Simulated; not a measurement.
# Al-Os-Al stack of (111) layers: lattice stability ahead of a resistivity run

Question: is the lattice of Al-Os-Al stack of (111) layers stable, and if so, what are its coupling constant and resistivity?

Calculated with an electronic-structure code; DFT LDA, scalar-relativistic, plane waves, PAW; PAW set soft_1.

## Step 1: The starting structure

The cell holds 3 atoms: 2 Al and 1 Os. Cell: a = 2.709 Å, b = 2.709 Å, c = 15.425 Å, α = 90.0°, β = 90.0°, γ = 120.0°. Vacuum lies along c.

## Step 2: Relaxation

The structure is brought to rest under this functional.

input.yaml

```yaml
crystal:
  lattice:
    - [2.70946, 0.0, 0.0]
    - [-1.35473, 2.34646, 0.0]
    - [0.0, 0.0, 15.42453]
  atoms:
    - { symbol: Al, position: [0.0, 0.0, 0.3565748] }
    - { symbol: Os, position: [0.33333333, 0.66666667, 0.5] }
    - { symbol: Al, position: [0.66666667, 0.33333333, 0.6434252] }
  periodic: [true, true, false]
kpoints:
  mp_grid: { grid: [12, 12, 1] }
hamiltonian:
  xc: lda
  pseudopotentials: { kind: paw, paw: { folder: soft_1 }, xc_functional: pbe }
scf:
  occupations: { method: gaussian, width: 0.1 }
output:
  forces: true
  stress: true
  eigenvalues: true
relax:
  adjacent_minimum: "off"
  f_tol: 0.005
  max_steps: 80
  cell: { stress_2d_tol: 0.02 }
```

Command:

```console
dft run input.yaml --threads 4 --pin off --max-ram 12288MiB --backend cpu --events-out ev --progress --plain --runs-dir out
```

Numbers of over 12 decimals in the logs are rounded to 6 here.

The log of the run:

```text
Warning: crystal.periodic: the lattice vector that does not repeat stood 0.000° off the slab's normal, 15.425 Å along it as the deck builds it. The run solves the slab on a vector along the normal, 32.649 Å long, with every atom where it was (on the deck's vector they left 11.00 Å outside them, and the widest stretch free of ions among them is 2.21 Å). A fractional position that the run reports is one of the run's ce [...]
crystal.periodic: the lattice vector that does not repeat stood 0.000° off the slab's normal, 15.425 Å along it as the deck builds it. The run solves the slab on a vector along the normal, 32.649 Å long, with every atom where it was (on the deck's vector they left 11.00 Å outside them, and the widest stretch free of ions among them is 2.21 Å). A fractional position that the run reports is one of the run's cell, which [...]
Engine: dft, aarch64-unknown-linux-gnu
Pseudopotentials: kind: paw
Pseudopotential: Al, paw, valence charge 3, recommended cutoff 420 eV (normal), soft_1/Al.paw
Pseudopotential: Os, paw, valence charge 16, recommended cutoff 420 eV (normal), soft_1/Os.paw
Functional definition: SPW92
  exchange = slater_x
  correlation = pw_c
Crystal: 3 atoms, lattice volume = 207.571 Å³
Basis set: ecut = 420 eV, 4099 PW (Γ)
Bands: 15, of which v1, the nominal top of the filled ones, is band 11 counted from 1 (10 counted from 0)
Symmetry: 12 space group operations
Space group: P-3m1 (ITA 164), of the structure as read, at distance tolerance 5.9e-5 Å
k-points: 19 of 144
Non-local potential: Al, projectors of the file, l = 0: 2, l = 1: 2, l = 2: 1
Non-local potential: Os, projectors of the file, l = 0: 3, l = 1: 2, l = 2: 2, l = 3: 1
PAW form: soft (Blöchl's): semilocal exchange-correlation on the pseudo side does not see the compensation charge
PAW frozen core: Al, regenerated for the run's functional, and the local potential with it (the file was generated under x = pbe(κ = 0.804, μ = 0.219515), c = pbe(β = 0.066725))
PAW frozen core: Os, regenerated for the run's functional, and the local potential with it (the file was generated under x = pbe(κ = 0.804, μ = 0.219515), c = pbe(β = 0.066725))
PAW one-centre angular grid: Al, 110 points (default); XC on 64 Gauss nodes
PAW one-centre angular grid: Os, 590 points (default); XC on 64 Gauss nodes
Initial density: superposition of atomic densities (neutral atoms: chi_scale 0, normalization atom)
Initial wavefunctions: pseudopotential atomic-orbital guess
Functional: x = slater, c = lda
SCF iter   1: F=—  HF=-12145.859750 eV  |F-HF|=—  |Δ(HF+E_count)|=         —  Δρ=2.27e-2  dr2=9.35e0  ethr=3.10e-3  ⟨swp⟩=15.8  Hψ=3344  notcnv=0
preconditioner: auto → LDOS  [insulator: Δε(μ)=0.148 eV  Ē_g=7.019 eV  σ=0.100 eV  W_gap=0.70  n_scr=18 (ndim 8)  ℏωp=9.6 eV  f_vac=0.705  D(μ)=1.27/eV (n_scr^D=10)  ε∞_Penn≈2.9  β→1.0]
SCF iter   2: F=—  HF=-12145.174850 eV  |F-HF|=—  |Δ(HF+E_count)|=   6.85e-1  Δρ=1.88e-2  dr2=3.82e0  ethr=3.10e-3  ⟨swp⟩=4.6  Hψ=920  notcnv=0
SCF iter   3: F=—  HF=-12144.659082 eV  |F-HF|=—  |Δ(HF+E_count)|=   5.16e-1  Δρ=2.73e-3  dr2=8.77e-2  ethr=3.10e-3  ⟨swp⟩=4.5  Hψ=884  notcnv=0
SCF iter   4: F=—  HF=-12144.642036 eV  |F-HF|=—  |Δ(HF+E_count)|=   1.70e-2  Δρ=1.44e-3  dr2=1.20e-2  ethr=3.99e-4  ⟨swp⟩=3.5  Hψ=622  notcnv=0
SCF iter   5: F=—  HF=-12144.641807 eV  |F-HF|=—  |Δ(HF+E_count)|=   2.29e-4  Δρ=1.07e-3  dr2=7.94e-3  ethr=5.44e-5  ⟨swp⟩=3.4  Hψ=581  notcnv=0
SCF iter   6: F=—  HF=-12144.641338 eV  |F-HF|=—  |Δ(HF+E_count)|=   4.69e-4  Δρ=5.75e-4  dr2=2.49e-3  ethr=3.61e-5  ⟨swp⟩=1.3  Hψ=322  notcnv=0
SCF iter   7: F=—  HF=-12144.641212 eV  |F-HF|=—  |Δ(HF+E_count)|=   1.26e-4  Δρ=1.97e-4  dr2=2.93e-4  ethr=1.13e-5  ⟨swp⟩=1.9  Hψ=375  notcnv=0
SCF iter   8: F=—  HF=-12144.641224 eV  |F-HF|=—  |Δ(HF+E_count)|=   1.19e-5  Δρ=4.25e-5  dr2=3.19e-6  ethr=1.33e-6  ⟨swp⟩=2.9  Hψ=536  notcnv=0
SCF iter   9: F=—  HF=-12144.641203 eV  |F-HF|=—  |Δ(HF+E_count)|=   2.07e-5  Δρ=2.90e-5  dr2=1.69e-6  ethr=1.45e-8  ⟨swp⟩=3.8  Hψ=718  notcnv=0
SCF iter  10: F=—  HF=-12144.641202 eV  |F-HF|=—  |Δ(HF+E_count)|=   4.96e-7  Δρ=1.22e-5  dr2=2.88e-7  ethr=7.68e-9  ⟨swp⟩=2.8  Hψ=539  notcnv=0
SCF iter  11: F=-12144.641202 eV  HF=-12144.641202 eV  |F-HF|=2.21e-8  |Δ(HF+E_count)|=   1.14e-7  Δρ=3.71e-6  dr2=2.83e-8  ethr=4.55e-10  ⟨swp⟩=12.9  Hψ=2240  notcnv=0
SCF 1 converged in 11 iterations: F = -12144.641202 eV  dr2 = 2.83e-8
  greatest PAW one-centre occupation: 1.000 electrons in one spin orbital (limit 2), on the Os atom at site 1 (counted from 0), in its partial waves of l = 0
relax step   1: F+E_penalty+E_count = -12144.64120229 eV  Δ(F+E_penalty+E_count) = +0.000e0 eV  max|allowed force component| = 6.855e-1 eV/Å  Δτ_max = 0.0000 Å  P = -0.845 N/m  Ω = 207.571 Å³  fix = [c, alpha, beta]  reactions: c -0.000 N/m  (11 SCF iters, dr2 threshold 1.00e-7 eV, accepted)
Crystal: 3 atoms, lattice volume = 208.753 Å³
Initial density: handed on by an earlier stage of this run
Initial wavefunctions: those handed on with the density
SCF iter   1: F=—  HF=-12144.854140 eV  |F-HF|=—  |Δ(HF+E_count)|=         —  Δρ=1.09e-2  dr2=1.01e0  ethr=3.10e-3  ⟨swp⟩=14.4  Hψ=2700  notcnv=0
preconditioner: auto → LDOS  [metal: Δε(μ)=0.033 eV  Ē_g=6.751 eV  σ=0.100 eV  W_gap=0.18  n_scr=18 (ndim 8)  ℏωp=9.6 eV  f_vac=0.731  D(μ)=1.53/eV (n_scr^D=10)  β→1.0]
SCF iter   2: F=—  HF=-12144.753771 eV  |F-HF|=—  |Δ(HF+E_count)|=   1.00e-1  Δρ=2.35e-3  dr2=1.62e-2  ethr=3.10e-3  ⟨swp⟩=2.7  Hψ=530  notcnv=0
SCF iter   3: F=—  HF=-12144.755366 eV  |F-HF|=—  |Δ(HF+E_count)|=   1.59e-3  Δρ=7.88e-4  dr2=6.14e-3  ethr=7.37e-5  ⟨swp⟩=3.6  Hψ=736  notcnv=0
SCF iter   4: F=—  HF=-12144.754697 eV  |F-HF|=—  |Δ(HF+E_count)|=   6.69e-4  Δρ=3.30e-4  dr2=5.17e-4  ethr=2.79e-5  ⟨swp⟩=2.8  Hψ=464  notcnv=0
SCF iter   5: F=—  HF=-12144.754658 eV  |F-HF|=—  |Δ(HF+E_count)|=   3.87e-5  Δρ=3.51e-5  dr2=3.66e-6  ethr=2.35e-6  ⟨swp⟩=3.2  Hψ=536  notcnv=0
SCF iter   6: F=—  HF=-12144.754639 eV  |F-HF|=—  |Δ(HF+E_count)|=   1.92e-5  Δρ=9.34e-6  dr2=2.71e-7  ethr=1.36e-9  ⟨swp⟩=16.9  Hψ=2669  notcnv=0
SCF iter   7: F=-12144.754639 eV  HF=-12144.754639 eV  |F-HF|=1.76e-10  |Δ(HF+E_count)|=   1.01e-7  Δρ=2.22e-6  dr2=7.74e-9  ethr=1.23e-9  ⟨swp⟩=5.6  Hψ=1376  notcnv=0
SCF 2 converged in 7 iterations: F = -12144.754639 eV  dr2 = 7.74e-9
relax step   2: F+E_penalty+E_count = -12144.75463936 eV  Δ(F+E_penalty+E_count) = -1.134e-1 eV  max|allowed force component| = 6.699e-2 eV/Å  Δτ_max = 0.1561 Å  P = +4.299 N/m  Ω = 208.753 Å³  energy of the carried Pulay correction = -6.536e-5 eV  fix = [c, alpha, beta]  reactions: c +0.000 N/m  (7 SCF iters, dr2 threshold 3.00e-7 eV, accepted)
Crystal: 3 atoms, lattice volume = 215.214 Å³
Basis set: ecut = 420 eV, 4195 PW (Γ)
iter 1 solved again at ethr=2.47e-4 eV; its pass at ethr=3.10e-3 eV (dr2=5.44e-2 eV) is discarded
SCF iter   1: F=—  HF=-12144.788937 eV  |F-HF|=—  |Δ(HF+E_count)|=         —  Δρ=3.48e-3  dr2=5.72e-2  ethr=2.47e-4  ⟨swp⟩=2.6  Hψ=3088  notcnv=0
preconditioner: auto → LDOS  [metal: Δε(μ)=0.008 eV  Ē_g=6.496 eV  σ=0.100 eV  W_gap=0.04  n_scr=18 (ndim 8)  ℏωp=9.5 eV  f_vac=0.729  D(μ)=1.87/eV (n_scr^D=12)  β→1.0]
SCF iter   2: F=—  HF=-12144.781906 eV  |F-HF|=—  |Δ(HF+E_count)|=   7.03e-3  Δρ=1.11e-3  dr2=2.43e-3  ethr=2.47e-4  ⟨swp⟩=2.4  Hψ=407  notcnv=0
SCF iter   3: F=—  HF=-12144.781288 eV  |F-HF|=—  |Δ(HF+E_count)|=   6.18e-4  Δρ=4.26e-4  dr2=1.02e-3  ethr=1.10e-5  ⟨swp⟩=4.0  Hψ=692  notcnv=0
SCF iter   4: F=—  HF=-12144.781202 eV  |F-HF|=—  |Δ(HF+E_count)|=   8.62e-5  Δρ=1.29e-4  dr2=7.65e-5  ethr=4.61e-6  ⟨swp⟩=1.7  Hψ=342  notcnv=0
SCF iter   5: F=—  HF=-12144.781182 eV  |F-HF|=—  |Δ(HF+E_count)|=   2.00e-5  Δρ=2.43e-5  dr2=1.37e-6  ethr=3.48e-7  ⟨swp⟩=3.4  Hψ=609  notcnv=0
SCF iter   6: F=—  HF=-12144.781182 eV  |F-HF|=—  |Δ(HF+E_count)|=   5.05e-8  Δρ=1.20e-5  dr2=4.32e-7  ethr=1.36e-9  ⟨swp⟩=15.3  Hψ=2325  notcnv=0
SCF iter   7: F=-12144.781182 eV  HF=-12144.781182 eV  |F-HF|=1.06e-8  |Δ(HF+E_count)|=   3.50e-8  Δρ=3.55e-6  dr2=2.97e-8  ethr=1.36e-9  ⟨swp⟩=6.8  Hψ=1257  notcnv=0
SCF 3 converged in 7 iterations: F = -12144.781182 eV  dr2 = 2.97e-8
relax step   3: F+E_penalty+E_count = -12144.78118160 eV  Δ(F+E_penalty+E_count) = -2.654e-2 eV  max|allowed force component| = 4.418e-2 eV/Å  Δτ_max = 0.0344 Å  P = +0.691 N/m  Ω = 215.214 Å³  energy of the carried Pulay correction = -4.161e-4 eV  fix = [c, alpha, beta]  reactions: c +0.000 N/m  (7 SCF iters, dr2 threshold 3.00e-7 eV, accepted)
[...]
relax step   4: F+E_penalty+E_count = -12144.78172541 eV  Δ(F+E_penalty+E_count) = -5.438e-4 eV  max|allowed force component| = 1.924e-2 eV/Å  Δτ_max = 0.0042 Å  P = -0.051 N/m  Ω = 216.007 Å³  energy of the carried Pulay correction = -4.585e-4 eV  fix = [c, alpha, beta]  reactions: c -0.000 N/m  (5 SCF iters, dr2 threshold 3.00e-7 eV, accepted)
[...]
relax step   5: F+E_penalty+E_count = -12144.78177458 eV  Δ(F+E_penalty+E_count) = -4.917e-5 eV  max|allowed force component| = 1.320e-3 eV/Å  Δτ_max = 0.0033 Å  P = +0.009 N/m  Ω = 216.117 Å³  energy of the carried Pulay correction = -4.643e-4 eV  fix = [c, alpha, beta]  reactions: c +0.000 N/m  (6 SCF iters, dr2 threshold 2.31e-8 eV, accepted)
[...]
relax step   6: F+E_penalty+E_count = -12144.78238180 eV  Δ(F+E_penalty+E_count) = -6.072e-4 eV  max|allowed force component| = 1.096e-3 eV/Å  Δτ_max = 0.0000 Å  P = +0.024 N/m  Ω = 216.117 Å³  fix = [c, alpha, beta]  reactions: c +0.000 N/m  stress off target by 2.39e-2 N/m on what of the cell is left free  SCF on the basis re-selected at this cell (its energy is not comparable with the rows above)  (7 SCF iters)
[...]
relax step   7: F+E_penalty+E_count = -12144.78238058 eV  Δ(F+E_penalty+E_count) = +1.218e-6 eV  max|allowed force component| = 1.081e-5 eV/Å  Δτ_max = 0.0000 Å  P = +0.001 N/m  Ω = 216.153 Å³  energy of the carried Pulay correction = -2.012e-6 eV  fix = [c, alpha, beta]  reactions: c +0.000 N/m  (5 SCF iters, dr2 threshold 6.88e-10 eV, accepted)
iter 1 solved again at ethr=1.78e-7 eV; its pass at ethr=3.10e-3 eV (dr2=3.92e-5 eV) is discarded
SCF iter   1: F=—  HF=-12144.782397 eV  |F-HF|=—  |Δ(HF+E_count)|=         —  Δρ=1.15e-6  dr2=1.11e-9  ethr=1.78e-7  ⟨swp⟩=6.6  Hψ=4459  notcnv=0
eigensolver tolerance schedule: the retry pair's looser diagonalisation over-reported the residual by 35372.67 of it (diagonalisation noise at an unbounded share of the residual, at the tolerance the schedule requests for it); recorded, not acted on — ethr = c·dr2/N_el stays at c = 1.0e-1
SCF iter   2: F=—  HF=-12144.782385 eV  |F-HF|=—  |Δ(HF+E_count)|=   1.19e-5  Δρ=1.13e-6  dr2=1.57e-9  ethr=5.04e-12  ⟨swp⟩=7.0  Hψ=1321  notcnv=0
SCF iter   3: F=—  HF=-12144.782385 eV  |F-HF|=—  |Δ(HF+E_count)|=  4.11e-10  Δρ=5.31e-7  dr2=2.05e-10  ethr=5.04e-12  ⟨swp⟩=3.1  Hψ=474  notcnv=0
SCF iter   4: F=—  HF=-12144.782385 eV  |F-HF|=—  |Δ(HF+E_count)|=  1.09e-11  Δρ=3.71e-7  dr2=1.20e-10  ethr=1.00e-12  ⟨swp⟩=1.9  Hψ=377  notcnv=0
SCF iter   5: F=—  HF=-12144.782385 eV  |F-HF|=—  |Δ(HF+E_count)|=  4.91e-11  Δρ=1.33e-7  dr2=1.34e-11  ethr=1.00e-12  ⟨swp⟩=2.4  Hψ=510  notcnv=0
SCF iter   6: F=—  HF=-12144.782385 eV  |F-HF|=—  |Δ(HF+E_count)|=  2.36e-11  Δρ=7.08e-8  dr2=3.10e-12  ethr=1.00e-12  ⟨swp⟩=1.9  Hψ=353  notcnv=0
SCF iter   7: F=-12144.782385 eV  HF=-12144.782385 eV  |F-HF|=3.46e-11  |Δ(HF+E_count)|=  3.64e-12  Δρ=2.35e-8  dr2=3.67e-13  ethr=1.00e-12  ⟨swp⟩=14.5  Hψ=2441  notcnv=0
SCF 8 converged in 7 iterations: F = -12144.782385 eV  dr2 = 3.67e-13
relax step   8: F+E_penalty+E_count = -12144.78238459 eV  Δ(F+E_penalty+E_count) = -4.008e-6 eV  max|allowed force component| = 8.658e-6 eV/Å  Δτ_max = 0.0000 Å  P = +0.001 N/m  Ω = 216.153 Å³  fix = [c, alpha, beta]  reactions: c +0.000 N/m  stress off target by 6.94e-4 N/m on what of the cell is left free  SCF on the basis re-selected at this cell (its energy is not comparable with the rows above)  (7 SCF iters)
basis re-selected at this cell: Δ(F+E_penalty+E_count) = -4.008e-6 eV, ΔP = -0.000 N/m vs the last step (what re-selecting the basis moved, of the pressure what is left beyond the Pulay correction that the steps carried, after the strain that the cell walked since its last selection, with what the two solves' SCF thresholds leave and, on support functions, any second-order correction that the steps lacked; it is no m [...]
SCF converged after 7 iterations
Free energy (F): -12144.782385 eV
Harris-Foulkes:  -12144.782385 eV  (|F-HF|=3.46e-11)
Internal energy: -12144.773324 eV  (E = F + TS)
E sigma→0 (E₀):  -12144.777854 eV
Entropy (-TS):   -0.009061 eV (-3.020 meV/atom)
Fermi energy:    -4.264267 eV
--- Per-component energies (eV) ---
  E_band       = -594.013234
  E_kinetic    = 541.456410
  E_local      = -46730.735101  (includes V_loc(G=0)·N_el)
  E_nonlocal   = 226.590128
  E_hartree    = 22969.508612
  E_xc         = -307.830863
  E_vxc        = -305.691740  (∫ρ·V_xc dr)
  E_paw        = -9673.676491  (= ΣΔE_a)
  E_vpaw       = -264.650642  (= ΣTr[D̂ρ^β])
  E_aug_tail   = 0.000458  (compensation charges beyond the density's cutoff)
  E_ewald      = 20829.439266
  E_core_change = 0.474256  (= ΣΔE_core)
  E_smearing   = -0.009061  (= −TS)
  E_closure    = 0.000000  (closes the sum)
  Σ components = -12144.782385   (vs F -12144.782385, Δ=0.00e0)
--- Forces (eV/Å), atoms counted from 1 ---
  atom   1  Al     0.00000000     0.00000000     0.00000866
  atom   2  Os    -0.00000000    -0.00000000     0.00000000
  atom   3  Al    -0.00000000    -0.00000000    -0.00000866
  max |Σ_I F_I| component: 4.63e-18 eV/Å
--- 2D stress c σ (N/m, compression-positive) ---
        0.000694       0.000000      -0.000000
        0.000000       0.000694       0.000000
       -0.000000       0.000000       0.000000
  P = ½ c Tr σ = 0.0007 N/m
--- Band table (eV; the first three rows and the last of 19) ---
  k-point 0: bands = [... 7 lower, -7.0995, -6.7002, -6.7002, -6.2143, -4.1012, -4.1012, -1.1351, -0.6957]
  k-point 1: bands = [... 7 lower, -6.9862, -6.9376, -6.4702, -6.3447, -4.1958, -4.0442, -0.9810, -0.4470]
  k-point 2: bands = [... 7 lower, -7.4672, -6.7259, -6.6102, -5.8037, -4.4410, -3.7817, -0.5338, 0.1943]
  k-point 18: bands = [... 7 lower, -8.2283, -8.2283, -5.4116, -3.8401, -3.8401, -2.1813, -2.1813, -1.9891]
--- Relaxed structure (6 steps of the walk, 6 accepted, 2 SCFs on fresh bases) ---
  F+E_penalty+E_count = -12144.78238459 eV   max|allowed force component| = 8.658e-6 eV/Å   (the final SCF, on the basis selected at the relaxed cell)
  cell:  # Å, volume = 216.1530 Å³
    - [2.764903, 0.0, 0]
    - [-1.382451, 2.394476, 0]
    - [0, 0, 32.649065200624]
  atoms:
    - { symbol: Al, position: [8.975015352095646e-18, 0, 0.174268] }
    - { symbol: Os, position: [0.333333, 0.666667, 0.236217] }
    - { symbol: Al, position: [0.666667, 0.333333, 0.298166] }
```

Wall time 12 s (4 threads of Arm Neoverse V1, shared host); peak memory 0.48 GiB; 43 s of CPU time.

Step by step:

| step | energy less that of the first step (eV) | largest force component (eV/Å) | volume (Å³) |
| --- | --- | --- | --- |
| 1 | 0.0000 | 0.6855 | 207.57 |
| 2 | -0.1134 | 0.0670 | 208.75 |
| 3 | -0.1400 | 0.0442 | 215.21 |
| 4 | -0.1405 | 0.0192 | 216.01 |
| 5 | -0.1406 | 0.0013 | 216.12 |
| 6* | -0.1412 | 0.0011 | 216.12 |
| 7 | -0.1412 | 0.0000 | 216.15 |
| 8* | -0.1412 | 0.0000 | 216.15 |

Relaxation steps marked * repeat the geometry before them on a plane-wave basis chosen anew for their cell, so energy and pressure can jump there.

The run keeps the 12 symmetry operations that it works with, so distortions that break them were not tested.

| cell as run | before | after | change |
| --- | --- | --- | --- |
| a (Å) | 2.709 | 2.765 | +2.0 % |
| b (Å) | 2.709 | 2.765 | +2.0 % |

The atoms that moved most (Å, along periodic axes as changes of fractional coordinates times the final cell, across vacuum about the mean position):

| atom | dx | dy | dz | length |
| --- | --- | --- | --- | --- |
| Al3 | 0.000 | 0.000 | -0.190 | 0.190 |
| Al1 | 0.000 | 0.000 | 0.190 | 0.190 |

Final coordinates:

```xyz
3
Lattice="2.7649 0.0000 0.0000 -1.3825 2.3945 0.0000 0.0000 0.0000 32.6491" Properties=species:S:1:pos:R:3
Al    0.0000    0.0000    5.6897
Os    0.0000    1.5963    7.7123
Al    1.3825    0.7982    9.7348
```

Numbers from this step:

- metallic on mesh: yes
- gap on the k-mesh: 0 eV

The cell grew by 2.0 % in its periodic edges. First to last step the energy falls by 0.141 eV, across changes of basis; the largest move, 0.19 Å, is that of Al3 and 1 other atom alike.

## Step 3: Tight relaxation

No force is left; the cell is relaxed once more with another smearing and tight thresholds.

input.yaml, the sections that differ from step 2:

```yaml
crystal:
  lattice:
    - [2.764902986, 0.0, 0.0]
    - [-1.382451493, 2.3944762249, 0.0]
    - [0.0, 0.0, 32.6490652006]
  atoms:
    - { symbol: Al, position: [0.0, 0.0, 0.1742679601] }
    - { symbol: Os, position: [0.3333333333, 0.6666666667, 0.2362170234] }
    - { symbol: Al, position: [0.6666666667, 0.3333333333, 0.2981660868] }
  periodic: [true, true, false]
scf:
  occupations: { method: methfessel_paxton, width: 0.2 }
relax:
  adjacent_minimum: "off"
  f_tol: 0.001
  max_steps: 60
  cell: { stress_2d_tol: 0.002 }
# kpoints, hamiltonian, output: as in step 2
```

The log of the run:

```text
[the first part of the log is left out]
  E_paw        = -9673.683961  (= ΣΔE_a)
  E_vpaw       = -264.661303  (= ΣTr[D̂ρ^β])
  E_aug_tail   = 0.000460  (compensation charges beyond the density's cutoff)
  E_ewald      = 20809.738212
  E_core_change = 0.474256  (= ΣΔE_core)
  E_smearing   = 0.000010  (= −TS)
  E_closure    = -0.000000  (closes the sum)
  Σ components = -12144.778778   (vs F -12144.778778, Δ=0.00e0)
[...]
--- 2D stress c σ (N/m, compression-positive) ---
        0.000281       0.000000       0.000000
        0.000000       0.000281       0.000000
        0.000000       0.000000       0.000000
  P = ½ c Tr σ = 0.0003 N/m
--- Band table (eV; the first three rows and the last of 19) ---
[...]
--- Relaxed structure (5 steps of the walk, 4 accepted, 1 SCFs on fresh bases) ---
[...]
cell:  # Å, volume = 216.3828 Å³
    - [2.766373, 0.0, 0]
    - [-1.383186, 2.395749, 0]
    - [0, 0, 32.6490652006]
  atoms:
    - { symbol: Al, position: [0, 0, 0.174349] }
    - { symbol: Os, position: [0.333333, 0.666667, 0.236217] }
    - { symbol: Al, position: [0.666667, 0.333333, 0.298085] }
```

Wall time 8.7 s (4 threads); peak memory 0.48 GiB; 32 s of CPU time.

Little changed from the start: no atom moved by 0.005 Å and no cell edge by 0.1 %.

[end of part 1 of 3]

[Logs are printed without paths, hosts, clocks, repeated set-up lines and the standing remarks that a program may print on its own settings, such as how far it seeks lower states.]

[Hosts, paths, dates, database ids (printed as entryN), source tags and the programs' standing remarks are cut or masked in the printed files.]
